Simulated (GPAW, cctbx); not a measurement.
# By hand: from a DFT structure factor to an extinction distance in RbBr

RbBr, Pm-3m (no. 221), a = 4.1954 Å, b = 4.1954 Å, c = 4.1954 Å, α = 90.00°, β = 90.00°, γ = 90.00°.

```
atom  mult.    x    y    z
 Rb1      1    0    0    0
 Br1      1  1/2  1/2  1/2
```

The structure was built from the caesium chloride structure type, with a starting volume within about 10 % of a database entry's, and then relaxed; it need not be the stable form.

A DFT run (GPAW, PBE, 450 eV, 5×5×5 k-points, Fermi–Dirac width 0.05 eV) gives the static X-ray structure factor of 011 as 60.152 e for the conventional cell; superposed free atoms give 60.044 e. **Problem.** Find the Fourier component V of the crystal potential and the two-beam extinction distance at 80 kV in both cases.

**1. Geometry**

The cell volume is Ω = 73.85 Å³ and d(011) = 2.9666 Å, so g = 1/d = 0.3371 Å⁻¹.

**2. The nuclei**

Electrons feel nuclei as well as electrons, so the nuclear charges are summed with the same phases.

Phase sums Σ exp(2πi h·x), turned so that the total is real and positive: Rb +1.000, Br +1.000. Then F_Z = 37 × (+1.000) + 35 × (+1.000) = 72.00 e. The electron term has the same sign for this reflection.

**3. Mott–Bethe**

Poisson's equation, term by term, gives V = (e/4πε₀)(F_Z − F)/(πΩg²), with e/4πε₀ = 14.3996 V Å.

The prefactor is 14.3996 × 2.9666²/(π × 73.85) = 0.54625 V per electron. Free atoms: (72.00 − 60.044) × 0.54625 = 6.531 V. Crystal: (72.00 − 60.152) × 0.54625 = 6.472 V. F changes by +0.18 % and V by -0.9 %: the same 0.11 e is measured against F_Z − F = 12.0 e in place of F = 60.0 e.

**4. Extinction distance**

In the two-beam case ξ = 1/(λU) with U = 2γm₀eV/h², that is ξ = 150.41 V Å²/(γλV).

At 80 kV, λ = 0.04176 Å and γ = 1.1566. Free atoms: ξ = 477 Å. Crystal: ξ = 481 Å. The thickness fringes go as sin²(πt/ξ), so the two patterns slip by a quarter of a period when t|1/ξ₁ − 1/ξ₀| = 1/4, at t ≈ 1320 nm, thicker than usual samples. Thermal motion, absorption and many-beam coupling, left out here, change a real pattern.

**5. Answer**

V(011) is 6.47 V against 6.53 V, and ξ is 481 against 477 Å. Limits: static atoms, two beams.

Run times and hardware (RbBr), all on 1 thread of Intel Xeon at 2.80GHz (Skylake/Cascade Lake), shared host:

| program | run | level | atoms | k-mesh | cutoff | wall time |
| --- | --- | --- | --- | --- | --- | --- |
| GPAW | relaxation | PBE | 2 | 4×4×4 | 570 eV | 48 s |
| GPAW | SCF and density | PBE | 2 | 5×5×5 | 450 eV | 17 s |
| cctbx | structure factors | – | – | – | – | 0.72 s |

Each time is that of one step. Some steps read the files of earlier runs, which need not all be listed here.

[Outputs are excerpts: Python notices, other lines and further rows are left out; steps that failed or that the build refused (PBEsol, TPSS) are not shown.]

[Logs are printed without paths, hosts, clocks, repeated set-up lines and the standing remarks that a program may print on its own settings, such as how far it seeks lower states.]
